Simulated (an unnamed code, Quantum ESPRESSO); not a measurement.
# Equation of state of rock salt TaC

How stiff is rock salt TaC under hydrostatic load? Each row scales the relaxed cell evenly and relaxes the atoms. The phase is followed to these pressures whether or not it stays the stable one.

Calculated with Quantum ESPRESSO 7.5, PBEsol, GBRV 1.5 ultrasoft potentials, cutoff 680 eV, Fermi–Dirac smearing 0.05 eV, k-mesh 17×17×17, no spin polarisation, no spin-orbit coupling.

Reference cell, relaxed at zero pressure with PBEsol (Fm-3m): a = 3.1390 Å, b = 3.1390 Å, c = 3.1390 Å, α = 60.00°, β = 60.00°, γ = 60.00°.

```
atom       x       y       z
  Ta  0.0000  0.0000  0.0000
   C  0.5000  0.5000  0.5000
```

| V (Å³/atom) | V/V0 | P (GPa) | E − E0 (meV/atom) |
| --- | --- | --- | --- |
| 10.4976 | 0.9600 | 15.333 | 20.9 |
| 10.7163 | 0.9800 | 7.260 | 5.2 |
| 11.1537 | 1.0200 | −6.574 | 4.2 |
| 11.3724 | 1.0400 | −12.488 | 17.0 |
| 11.5911 | 1.0600 | −17.821 | 37.4 |

V0 = 10.9350 Å³ an atom, where the residual pressure P0 is −0.015 GPa. **Question.** Fit the Birch–Murnaghan law and give the pressure and the energy at V = 10.2789 Å³ an atom, a row left out above.

With the Eulerian strain f = ½[(V0/V)^(2/3) − 1] and F = (P − P0)/[3f(1 + 2f)^(5/2)], the third-order law is the line F = B0 + (3/2) B0 (B′ − 4) f.

```csv
f,F (GPa)
0.01379,346.49
0.00678,345.84
−0.00656,344.60
−0.01290,343.96
−0.01905,343.33
```

A straight line through the 5 rows: the means are −0.003588 for f and 344.84 for F, Σ(Δx)² = 0.0007441 and ΣΔxΔy = 0.0713, so the slope is 0.0713/0.0007441 = 95.815 and the intercept 344.84 − (95.815)(−0.003588) = 345.19.

Hence B0 = 345.2 GPa and B′ = 4 + (95.8)/(1.5 × 345.2) = 4.19. For the withheld volume f = 0.02106, F = 347.21 GPa and P = 24.30 GPa, an extrapolation past the fitted rows. The run itself gives 24.29 GPa, so the estimate misses by 0.01 GPa, a rounding's worth.

Integrating the same law gives E − E0 = (9/2) B0 V0 f²[1 + (B′ − 4) f] + P0(V0 − V), with 1 GPa Å³ = 6.2415 meV: 47.1 meV an atom. The run itself gives 48.2 meV, so the estimate misses by 1.1 meV; the fitted rows themselves lie up to 1.0 meV off the law.

The same fit over all rows at other levels or in other programs gives B0 = 344 GPa with PBEsol (unnamed code).

Measured cost of this study's runs, whether or not they are used above (PBEsol, TaC, 2 atoms, k-mesh 17×17×17), on shared hosts:

| program | run | cutoff | hardware | runs | wall time |
| --- | --- | --- | --- | --- | --- |
| unnamed code | cell relaxation | 600 eV | 4 threads of Arm Neoverse N1 | 1 | 9 s |
| unnamed code | relaxation of atoms | 600 eV | 4 threads of Arm Neoverse N1 | 7 | 1.9 to 3.5 s each |

[Logs are printed without paths, hosts, clocks, repeated set-up lines and the standing remarks that a program may print on its own settings, such as how far it seeks lower states.]
